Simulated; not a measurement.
# Generalised stacking fault on (112) of a Nb-Li solid solution (54 atoms): cheaper and dearer calculations compared, part 2 of 3

Aim: see how far forces, energy and pressure of generalised stacking fault on (112) of a Nb-Li solid solution (54 atoms) move when the settings change, and what each change costs. A setting counts as converged where the r.m.s. difference of forces stays under 1 % of the r.m.s. force.

Kohn-Sham DFT, PBE, PAW (set soft_2), plane waves.

The cell: 30 Nb and 24 Li. The cell is under 6 Å thick along one periodic direction. The host structure and its lattice constant were typed by rule, without a check against the phase diagram.

So far. Step 3 (Support functions low): Forces differ from the reference by 1.0 meV/Å r.m.s., 0.21 % of their size, well within a tolerance of 1 %; the energy by -0.55 meV/atom. It took 56 s and 16 cycles; the reference's time can't be set against it, since the two runs asked for unlike analyses. Step 4 (Functional RPBE): Forces differ from the reference by 23 meV/Å r.m.s., 4.7 % of their size; the pressure by +1.7 GPa.

## Step 5: Dispersion D4

Semilocal functionals miss long-range dispersion, so a term for it is added. Such a term doesn't depend on the density, so the levels stay.

This step: Kohn-Sham DFT, PBE+D4, PAW (set soft_2), plane waves.

Input file input.yaml:

```yaml
crystal:
  lattice:
    - [8.82021, 0.0, 0.0]
    - [0.0, 4.80111, 0.0]
    - [1.96003, 0.0, 25.14732]
  atoms:
    [... the 54 atom lines of step 2 ...]
kpoints:
  mp_grid: { grid: [2, 4, 1] }
hamiltonian:
  xc: pbe
  dispersion: d4
scf:
  occupations: { method: fermi_dirac, width: 0.1 }
output:
  forces: true
  stress: true
  populations: true
  dos:
    method: { smearing: { sigma: 0.08 } }
    de: 0.1
    projected: { site_lists: { Li: [Li], Nb: [Nb] } }
  eigenvalues: true
```

On the command line:

```bash
> dft run input.yaml --threads 8 --pin off --max-ram 15872MiB --backend cpu --events-out ev --progress --plain --runs-dir out
```

Numbers of over 12 decimals in the logs are rounded to 6 here.

Output:

```text
[...]
Crystal: 54 atoms, lattice volume = 1064.908 Å³
Basis set: ecut = 420 eV, 20741 PW (Γ), exchange–correlation on 120×72×360 points (8 copies of the dense FFT grid, shifted against one another)
Bands: 285, of which v1, the nominal top of the filled ones, is band 231 counted from 1 (230 counted from 0)
Symmetry: 1 space group operations
[...]
k-points: 6 of 8 (time reversal used)
[...]
SCF iter   1: F=—  HF=-141460.801132 eV  |F-HF|=—  |Δ(HF+E_count)|=         —  Δρ=9.26e-3  dr2=3.66e1  ethr=1.77e-3  ⟨swp⟩=9.8  Hψ=7648  notcnv=0
[...]
SCF iter   8: F=—  HF=-141460.553054 eV  |F-HF|=—  |Δ(HF+E_count)|=   3.47e-7  Δρ=3.11e-6  dr2=3.33e-7  ethr=9.18e-10  ⟨swp⟩=2.0  Hψ=2252  notcnv=0
SCF iter   9: F=-141460.553054 eV  HF=-141460.553054 eV  |F-HF|=2.46e-8  |Δ(HF+E_count)|=   2.72e-8  Δρ=1.01e-6  dr2=3.50e-8  ethr=2.16e-11  ⟨swp⟩=8.5  Hψ=5587  notcnv=0
SCF 1 converged in 9 iterations: F = -141460.553054 eV  dr2 = 3.50e-8
[...]
SCF converged after 9 iterations
Free energy (F): -141460.553054 eV
[...]
Internal energy: -141458.410323 eV  (E = F + TS)
E sigma→0 (E₀):  -141459.481689 eV
Entropy (-TS):   -2.142731 eV (-39.680 meV/atom)
Fermi energy:    9.203576 eV
[...]
Σ components = -141460.553054   (vs F -141460.553054, Δ=0.00e0)
--- Forces (eV/Å), atoms counted from 1 ---
  atom   1  Nb    -0.11011314     0.03011359    -0.00473350
  atom   2  Nb     1.12911634    -0.01171511     0.34210576
  atom   3  Li    -0.08687652    -0.06874912    -0.05402101
  atom   4  Nb    -1.59199079     0.09038932    -0.19677325
[...]
atom  54  Li     0.07271095     0.00160093     0.13599079
  max |Σ_I F_I| component: 4.31e-5 eV/Å
--- Stress (GPa, compression-positive) ---
      -12.414873       0.029518       0.232205
        0.029518     -10.409217       0.042286
        0.232205       0.042286     -11.263806
  P = ⅓ Tr σ = -11.3626 GPa (-113.626 kbar)
--- Band table (eV; the first three rows and the last of 6) ---
[...]
--- Löwdin populations: 54 sites ---
  site symbol       q [e]
     0     Nb     13.0483
     1     Nb     13.2252
     2     Li      2.6268
[...]
53     Li      2.6289
  spilling = 0.008342 (of n_electrons = 462.000000)
```

Wall time 25 s (8 threads of Intel Xeon Platinum 8488C (Sapphire Rapids), shared host); peak memory 5.7 GiB; 3.3 min of CPU time.

Forces differ from the reference by 6.6 meV/Å r.m.s., 1.4 % of their size; the pressure by -1.1 GPa.

## Step 6: Support functions high

With localised support functions most steps grow linearly with size, though the diagonalisation grows faster unless the density matrix is cut; this run measures error and cost at this size. The level high gives here a grid of 48×24×120 points and a radius of 4.83 Å.

This step: Kohn-Sham DFT, PBE, PAW (set soft_2), localised support functions (high).

input.yaml, the sections that differ from step 5:

```yaml
hamiltonian:
  xc: pbe
scf:
  occupations: { method: fermi_dirac, width: 0.1 }
  eigensolver: { kind: { support_functions: { accuracy: high } } }
  mixing: { beta: 0.2 }
  max_iter: 150
output:
  forces: true
  stress: true
# crystal, kpoints: as in step 5
```

Output:

```text
[...]
Crystal: 54 atoms, lattice volume = 1064.908 Å³
Basis set: ecut = 420 eV, 20741 PW (Γ), exchange–correlation on 128×72×360 points (8 copies of the dense FFT grid, shifted against one another)
Bands: 278, of which v1, the nominal top of the filled ones, is band 231 counted from 1 (230 counted from 0)
Symmetry: 1 space group operations
k-points: 6 of 8 (time reversal used)
[...]
Eigensolver: Support functions (high, 48×24×120 points, laid for a spacing of at most 0.212739 Å, radius 4.831779 Å, 1 species' potentials softened for the grid, 2 wholly corrected for its errors in the mean over positions, 2 with the egg-box correction, energy correction by stochastic trace)
[...]
SCF iter   1: F=—  HF=-141478.292094 eV  |F-HF|=—  |Δ(HF+E_count)|=         —  Δρ=7.60e-2  dr2=1.76e2  ethr=1.00e-1
[...]
SCF iter  22: F=—  HF=-141452.973801 eV  |F-HF|=—  |Δ(HF+E_count)|=   4.20e-5  Δρ=1.06e-6  dr2=1.08e-8  ethr=5.53e-12  κ⁻¹=1.4e-5(r=7)
SCF iter  23: F=-141452.973840 eV  HF=-141452.973840 eV  |F-HF|=1.43e-9  |Δ(HF+E_count)|=   3.89e-5  Δρ=5.24e-7  dr2=3.44e-9  ethr=2.35e-12
SCF 1 converged in 23 iterations: F = -141452.975364 eV  dr2 = 3.44e-9
[...]
SCF converged after 23 iterations
[...]
Free energy (F): -141452.975364 eV
[...]
Internal energy: -141450.832778 eV  (E = F + TS)
E sigma→0 (E₀):  -141451.904071 eV
Entropy (-TS):   -2.142586 eV (-39.678 meV/atom)
Fermi energy:    9.203515 eV
[...]
Σ components = -141452.975364   (vs F -141452.975364, Δ=0.00e0)
--- Forces (eV/Å), atoms counted from 1 ---
  atom   1  Nb    -0.11258042     0.03029462     0.01592485
  atom   2  Nb     1.12614301    -0.01168485     0.36938909
  atom   3  Li    -0.08502806    -0.06872879    -0.05121349
  atom   4  Nb    -1.58722123     0.09038514    -0.18310123
[...]
atom  54  Li     0.07118967     0.00157064     0.14171244
  max |Σ_I F_I| component: 3.58e-4 eV/Å
--- Stress (GPa, compression-positive) ---
      -11.303257       0.029643       0.238540
        0.029643      -9.251903       0.042240
        0.238540       0.042240     -10.153816
  P = ⅓ Tr σ = -10.2363 GPa (-102.363 kbar)
--- Band table (eV; the first three rows and the last of 6) ---
[...]
```

Run time: 2.5 min. Hardware: 8 threads; peak memory 3.7 GiB.

Keys that differ from the reference: support_functions.accuracy = "high", scf.max_iter = 150 and scf.mixing.beta = 0.2.

Forces differ from the reference by 0.10 meV/Å r.m.s., 0.021 % of their size, well within a tolerance of 1 %; the energy by -0.41 meV/atom. It took 2.5 min and 23 cycles; the reference's time can't be set against it, since the two runs asked for unlike analyses.

## Step 7: Functional LDA

LDA has no gradient correction and tends to overbind.

This step: Kohn-Sham DFT, LDA, PAW (set soft_2), plane waves.

input.yaml, the sections that differ from step 6:

```yaml
hamiltonian:
  xc: lda
scf:
  occupations: { method: fermi_dirac, width: 0.1 }
output:
  forces: true
  stress: true
  populations: intrinsic
  dos:
    method: { smearing: { sigma: 0.1 } }
    de: 0.1
    projected: { site_lists: { Li: [Li], Nb: [Nb] } }
  eigenvalues: true
# crystal, kpoints: as in step 6
```

Output:

```text
[...]
Crystal: 54 atoms, lattice volume = 1064.908 Å³
Basis set: ecut = 420 eV, 20741 PW (Γ)
Bands: 285, of which v1, the nominal top of the filled ones, is band 231 counted from 1 (230 counted from 0)
Symmetry: 1 space group operations
[...]
k-points: 6 of 8 (time reversal used)
[...]
SCF iter   1: F=—  HF=-138082.908936 eV  |F-HF|=—  |Δ(HF+E_count)|=         —  Δρ=1.14e-2  dr2=4.52e1  ethr=1.77e-3  ⟨swp⟩=9.7  Hψ=7421  notcnv=0
[...]
SCF iter   8: F=—  HF=-138082.451492 eV  |F-HF|=—  |Δ(HF+E_count)|=   3.79e-7  Δρ=3.92e-6  dr2=5.18e-7  ethr=1.16e-9  ⟨swp⟩=2.0  Hψ=2176  notcnv=0
SCF iter   9: F=-138082.451492 eV  HF=-138082.451492 eV  |F-HF|=3.89e-8  |Δ(HF+E_count)|=   5.53e-8  Δρ=1.16e-6  dr2=5.10e-8  ethr=2.16e-11  ⟨swp⟩=9.7  Hψ=5580  notcnv=0
SCF 1 converged in 9 iterations: F = -138082.451492 eV  dr2 = 5.10e-8
[...]
SCF converged after 9 iterations
Free energy (F): -138082.451492 eV
[...]
Internal energy: -138080.300273 eV  (E = F + TS)
E sigma→0 (E₀):  -138081.375883 eV
Entropy (-TS):   -2.151220 eV (-39.837 meV/atom)
Fermi energy:    8.970157 eV
[...]
Σ components = -138082.451492   (vs F -138082.451492, Δ=0.00e0)
--- Forces (eV/Å), atoms counted from 1 ---
  atom   1  Nb    -0.22166545     0.02755323     0.01779759
  atom   2  Nb     1.34365325    -0.01117343     0.27197119
  atom   3  Li    -0.09426108    -0.06365438    -0.07544048
  atom   4  Nb    -1.86210416     0.08589226    -0.15870400
[...]
atom  54  Li     0.05072282     0.00121460     0.10705017
  max |Σ_I F_I| component: 1.97e-5 eV/Å
--- Stress (GPa, compression-positive) ---
      -15.829598       0.033946       0.175582
        0.033946     -13.768972       0.046219
        0.175582       0.046219     -14.680051
  P = ⅓ Tr σ = -14.7595 GPa (-147.595 kbar)
--- Band table (eV; the first three rows and the last of 6) ---
[...]
--- intrinsic populations: 54 sites ---
  site symbol       q [e]
     0     Nb     13.1466
     1     Nb     13.3799
     2     Li      2.6284
[...]
53     Li      2.6326
  spilling = 0.000000 (of n_electrons = 462.000000)
```

Elapsed: 25 s, on 8 threads; peak memory 5.6 GiB; 3.2 min of CPU time.

Forces differ from the reference by 96 meV/Å r.m.s., 20 % of their size; the pressure by -4.5 GPa.

## Step 8: Γ point alone

Γ alone is the cheapest sampling; it is sound only if the cell is large enough.

This step: Kohn-Sham DFT, PBE, PAW (set soft_2), plane waves.

input.yaml, the sections that differ from step 7:

```yaml
kpoints:
  mp_grid: { grid: [1, 1, 1] }
hamiltonian:
  xc: pbe
output:
  forces: true
  stress: true
  populations: true
  dos:
    method: { smearing: { sigma: 0.15 } }
    de: 0.1
    projected: { site_lists: { Li: [Li], Nb: [Nb] } }
  eigenvalues: true
# crystal, scf: as in step 7
```

Output:

```text
[...]
Crystal: 54 atoms, lattice volume = 1064.908 Å³
Basis set: ecut = 420 eV, 20741 PW (Γ), exchange–correlation on 120×72×360 points (8 copies of the dense FFT grid, shifted against one another)
Bands: 285, of which v1, the nominal top of the filled ones, is band 231 counted from 1 (230 counted from 0)
Symmetry: 1 space group operations
[...]
k-points: 1
[...]
SCF iter   1: F=—  HF=-141464.972199 eV  |F-HF|=—  |Δ(HF+E_count)|=         —  Δρ=1.85e-2  dr2=6.31e1  ethr=1.77e-3  ⟨swp⟩=14.0  Hψ=1348  notcnv=0
[...]
SCF iter  10: F=-141463.722485 eV  HF=-141463.722485 eV  |F-HF|=4.17e-8  |Δ(HF+E_count)|=   1.64e-8  Δρ=1.28e-6  dr2=5.55e-8  ethr=2.16e-11  ⟨swp⟩=9.0  Hψ=855  notcnv=0
SCF 1 converged in 10 iterations: F = -141463.722485 eV  dr2 = 5.55e-8
[...]
SCF converged after 10 iterations
Free energy (F): -141463.722485 eV
[...]
Internal energy: -141461.617140 eV  (E = F + TS)
E sigma→0 (E₀):  -141462.669812 eV
Entropy (-TS):   -2.105345 eV (-38.988 meV/atom)
Fermi energy:    9.249115 eV
[...]
--- Forces (eV/Å), atoms counted from 1 ---
  atom   1  Nb     0.35090536     0.03540250    -2.56296344
  atom   2  Nb     0.91254076    -0.01532592     0.45256093
  atom   3  Li    -0.21691810    -0.06409642     0.07369416
  atom   4  Nb    -1.26982182     0.07521125    -0.40185171
  atom   5  Nb    -0.16667750    -0.03567938     2.34111162
  atom   6  Li     0.29597518    -0.00458906    -0.04039277
  atom   7  Li    -0.35047879    -0.03812693    -0.28688767
  atom   8  Li     0.51432175     0.00015879    -0.24119626
  atom   9  Nb     1.60979507     0.02443635    -1.41817419
  atom  10  Nb    -1.83910290    -0.01046126    -0.59071254
  atom  11  Li    -0.10236791    -0.00104950    -0.00792576
  atom  12  Li     0.08494940     0.00879194    -0.18969744
  atom  13  Nb    -0.61811109     0.02410280     0.29051450
  atom  14  Nb     2.12950189    -0.00790444    -1.68991483
[...]
atom  53  Li    -0.32787304    -0.01250340     0.24544464
  atom  54  Li     0.18474944    -0.00064895     0.20430258
  max |Σ_I F_I| component: 3.54e-5 eV/Å
--- Stress (GPa, compression-positive) ---
       -9.701288       0.032030       4.176585
        0.032030     -22.087052       0.052778
        4.176585       0.052778      -5.092707
  P = ⅓ Tr σ = -12.2937 GPa (-122.937 kbar)
--- Band table (eV) ---
[...]
--- Löwdin populations: 54 sites ---
  site symbol       q [e]
     0     Nb     13.0385
     1     Nb     13.2217
     2     Li      2.6573
[...]
53     Li      2.6199
  spilling = 0.008099 (of n_electrons = 462.000000)
```

It took 3.8 s on 8 threads; peak memory 1.4 GiB.

Forces differ from the reference by 630 meV/Å r.m.s., 130 % of their size, far over a tolerance of 1 %; the energy by -199 meV/atom and the pressure by -2.1 GPa. The setting is coarser than the default on purpose.

## Step 9: Cutoff 250 eV

The basis is cut, and this run measures the price in accuracy. It goes from 420 to 250 eV.

input.yaml, the sections that differ from step 8:

```yaml
kpoints:
  mp_grid: { grid: [2, 4, 1] }
output:
  forces: true
  stress: true
  populations: true
  dos:
    method: { smearing: { sigma: 0.08 } }
    de: 0.1
    projected: { site_lists: { Li: [Li], Nb: [Nb] } }
  eigenvalues: true
basis:
  ecutwfc: "250 eV"
# crystal, hamiltonian, scf: as in step 8
```

Output:

```text
Warning: basis.ecutwfc = 250 eV is below the records' recommended 420 eV, and the density's cutoff is lower with it unless basis.ecutrho_ratio is high enough to keep the records' density cutoff: compare with a run at a higher cutoff
[...]
Crystal: 54 atoms, lattice volume = 1064.908 Å³
Basis set: ecut = 250 eV, 9543 PW (Γ), exchange–correlation on 96×50×270 points (8 copies of the dense FFT grid, shifted against one another)
Bands: 285, of which v1, the nominal top of the filled ones, is band 231 counted from 1 (230 counted from 0)
Symmetry: 1 space group operations
[...]
k-points: 6 of 8 (time reversal used)
[...]
SCF iter   1: F=—  HF=-141442.709299 eV  |F-HF|=—  |Δ(HF+E_count)|=         —  Δρ=1.33e-2  dr2=3.51e1  ethr=1.77e-3  ⟨swp⟩=10.2  Hψ=8475  notcnv=0
[...]
SCF iter   9: F=-141442.406375 eV  HF=-141442.406375 eV  |F-HF|=4.53e-8  |Δ(HF+E_count)|=   3.88e-8  Δρ=1.20e-6  dr2=5.94e-8  ethr=2.16e-11  ⟨swp⟩=8.5  Hψ=5206  notcnv=0
SCF 1 converged in 9 iterations: F = -141442.406375 eV  dr2 = 5.94e-8
[...]
SCF converged after 9 iterations
Free energy (F): -141442.406375 eV
[...]
Internal energy: -141440.265660 eV  (E = F + TS)
E sigma→0 (E₀):  -141441.336017 eV
Entropy (-TS):   -2.140715 eV (-39.643 meV/atom)
Fermi energy:    9.214391 eV
[...]
--- Forces (eV/Å), atoms counted from 1 ---
  atom   1  Nb    -0.15459231     0.03457535     0.02724294
  atom   2  Nb     1.19181635    -0.01019887     0.35751000
  atom   3  Li    -0.08154750    -0.06947925    -0.05366306
  atom   4  Nb    -1.64265367     0.08935036    -0.15841907
  atom   5  Nb     0.38577378    -0.03293964    -0.19008539
  atom   6  Li     0.04589521    -0.00281895     0.04043974
  atom   7  Li    -0.08544602    -0.04104218     0.02071001
  atom   8  Li     0.39918138     0.00007106    -0.19779450
  atom   9  Nb     1.37825965     0.02022872    -1.31456521
  atom  10  Nb    -0.21703496    -0.01089447     0.11136539
  atom  11  Li    -0.22500346    -0.00461086     0.08754561
  atom  12  Li     0.02519907     0.01012650    -0.13015949
  atom  13  Nb    -2.09178058     0.01726559    -1.11506251
  atom  14  Nb     1.78005328    -0.01234484    -1.11941320
[...]
atom  53  Li    -0.26583506    -0.01138042     0.24386056
  atom  54  Li     0.06219422     0.00164404     0.13913504
  max |Σ_I F_I| component: 9.53e-5 eV/Å
--- Stress (GPa, compression-positive) ---
      -11.521421       0.026693       0.224650
        0.026693      -9.445893       0.037466
        0.224650       0.037466     -10.349797
  P = ⅓ Tr σ = -10.4390 GPa (-104.390 kbar)
--- Band table (eV; the first three rows and the last of 6) ---
[...]
--- Löwdin populations: 54 sites ---
  site symbol       q [e]
     0     Nb     13.0517
     1     Nb     13.2297
     2     Li      2.6248
[...]
53     Li      2.6273
  spilling = 0.008145 (of n_electrons = 462.000000)
```

Wall time 13 s (8 threads); peak memory 3.2 GiB; 99 s of CPU time.

The program notes that the cutoff lies under the one recommended for these potentials.

Forces differ from the reference by 20 meV/Å r.m.s., 4.1 % of their size, over a tolerance of 1 %; the energy by +195 meV/atom and the pressure by -0.20 GPa. The setting is coarser than the default on purpose.

## Step 10: Own harder PAW set (780 eV)

The potentials are swapped, which tests an error that a higher cutoff doesn't remove. Both sets freeze the same number of core electrons. Besides, the cutoff goes from 420 to 780 eV.

This step: Kohn-Sham DFT, PBE, PAW (dft set), plane waves.

input.yaml, the sections that differ from step 9:

```yaml
hamiltonian:
  xc: pbe
  pseudopotentials: { kind: paw, source: dft }
output:
  forces: true
  stress: true
  populations: true
  dos:
    method: { smearing: { sigma: 0.15 } }
    de: 0.1
    projected: { site_lists: { Li: [Li], Nb: [Nb] } }
  eigenvalues: true
# crystal, kpoints, scf: as in step 9
# basis: removed
```

Output:

```text
[...]
Crystal: 54 atoms, lattice volume = 1064.908 Å³
Basis set: ecut = 780 eV, 52605 PW (Γ), exchange–correlation on 162×90×480 points (8 copies of the dense FFT grid, shifted against one another)
Bands: 285, of which v1, the nominal top of the filled ones, is band 231 counted from 1 (230 counted from 0)
Symmetry: 1 space group operations
[...]
k-points: 6 of 8 (time reversal used)
[...]
SCF iter   1: F=—  HF=-141769.952510 eV  |F-HF|=—  |Δ(HF+E_count)|=         —  Δρ=7.86e-2  dr2=1.76e2  ethr=3.10e-3  ⟨swp⟩=11.0  Hψ=8944  notcnv=0
[...]
SCF iter  11: F=—  HF=-141736.742051 eV  |F-HF|=—  |Δ(HF+E_count)|=   2.31e-7  Δρ=2.44e-6  dr2=2.16e-7  ethr=5.27e-10  ⟨swp⟩=2.0  Hψ=2234  notcnv=0
SCF iter  12: F=-141736.742051 eV  HF=-141736.742051 eV  |F-HF|=1.08e-8  |Δ(HF+E_count)|=   1.50e-8  Δρ=7.45e-7  dr2=1.66e-8  ethr=2.16e-11  ⟨swp⟩=11.3  Hψ=7680  notcnv=0
SCF 1 converged in 12 iterations: F = -141736.742051 eV  dr2 = 1.66e-8
[...]
SCF converged after 12 iterations
Free energy (F): -141736.742051 eV
[...]
Internal energy: -141734.599675 eV  (E = F + TS)
E sigma→0 (E₀):  -141735.670863 eV
Entropy (-TS):   -2.142376 eV (-39.674 meV/atom)
Fermi energy:    9.219981 eV
[...]
Σ components = -141736.742051   (vs F -141736.742051, Δ=0.00e0)
--- Forces (eV/Å), atoms counted from 1 ---
  atom   1  Nb    -0.11224749     0.03029930     0.01563859
  atom   2  Nb     1.12632416    -0.01168464     0.36943020
  atom   3  Li    -0.08510553    -0.06874670    -0.05131210
  atom   4  Nb    -1.58735281     0.09036592    -0.18340971
[...]
atom  54  Li     0.07110758     0.00157487     0.14159449
  max |Σ_I F_I| component: 3.11e-5 eV/Å
--- Stress (GPa, compression-positive) ---
      -11.302554       0.029619       0.237835
        0.029619      -9.250879       0.042218
        0.237835       0.042218     -10.152259
  P = ⅓ Tr σ = -10.2352 GPa (-102.352 kbar)
--- Band table (eV; the first three rows and the last of 6) ---
[...]
--- Löwdin populations: 54 sites ---
  site symbol       q [e]
     0     Nb     13.0519
     1     Nb     13.2336
     2     Li      2.6165
[...]
53     Li      2.6190
  spilling = 0.008419 (of n_electrons = 462.000000)
```

It took 87 s on 8 threads; peak memory 12 GiB; 11 min of CPU time.

The program notes that it cut back its work space to fit the memory limit.

Keys that differ from the reference: hamiltonian.pseudopotentials.kind = "paw" and hamiltonian.pseudopotentials.source = "dft".

Forces differ from the reference by 0.14 meV/Å r.m.s., 0.028 % of their size. It took 87 s and 12 cycles; the reference's time can't be set against it, since the two runs asked for unlike analyses.

[end of part 2 of 3]

[Logs are printed without paths, hosts, clocks, repeated set-up lines and the standing remarks that a program may print on its own settings, such as how far it seeks lower states.]

[Hosts, paths, dates, database ids (printed as entryN), source tags and the programs' standing remarks are cut or masked in the printed files.]
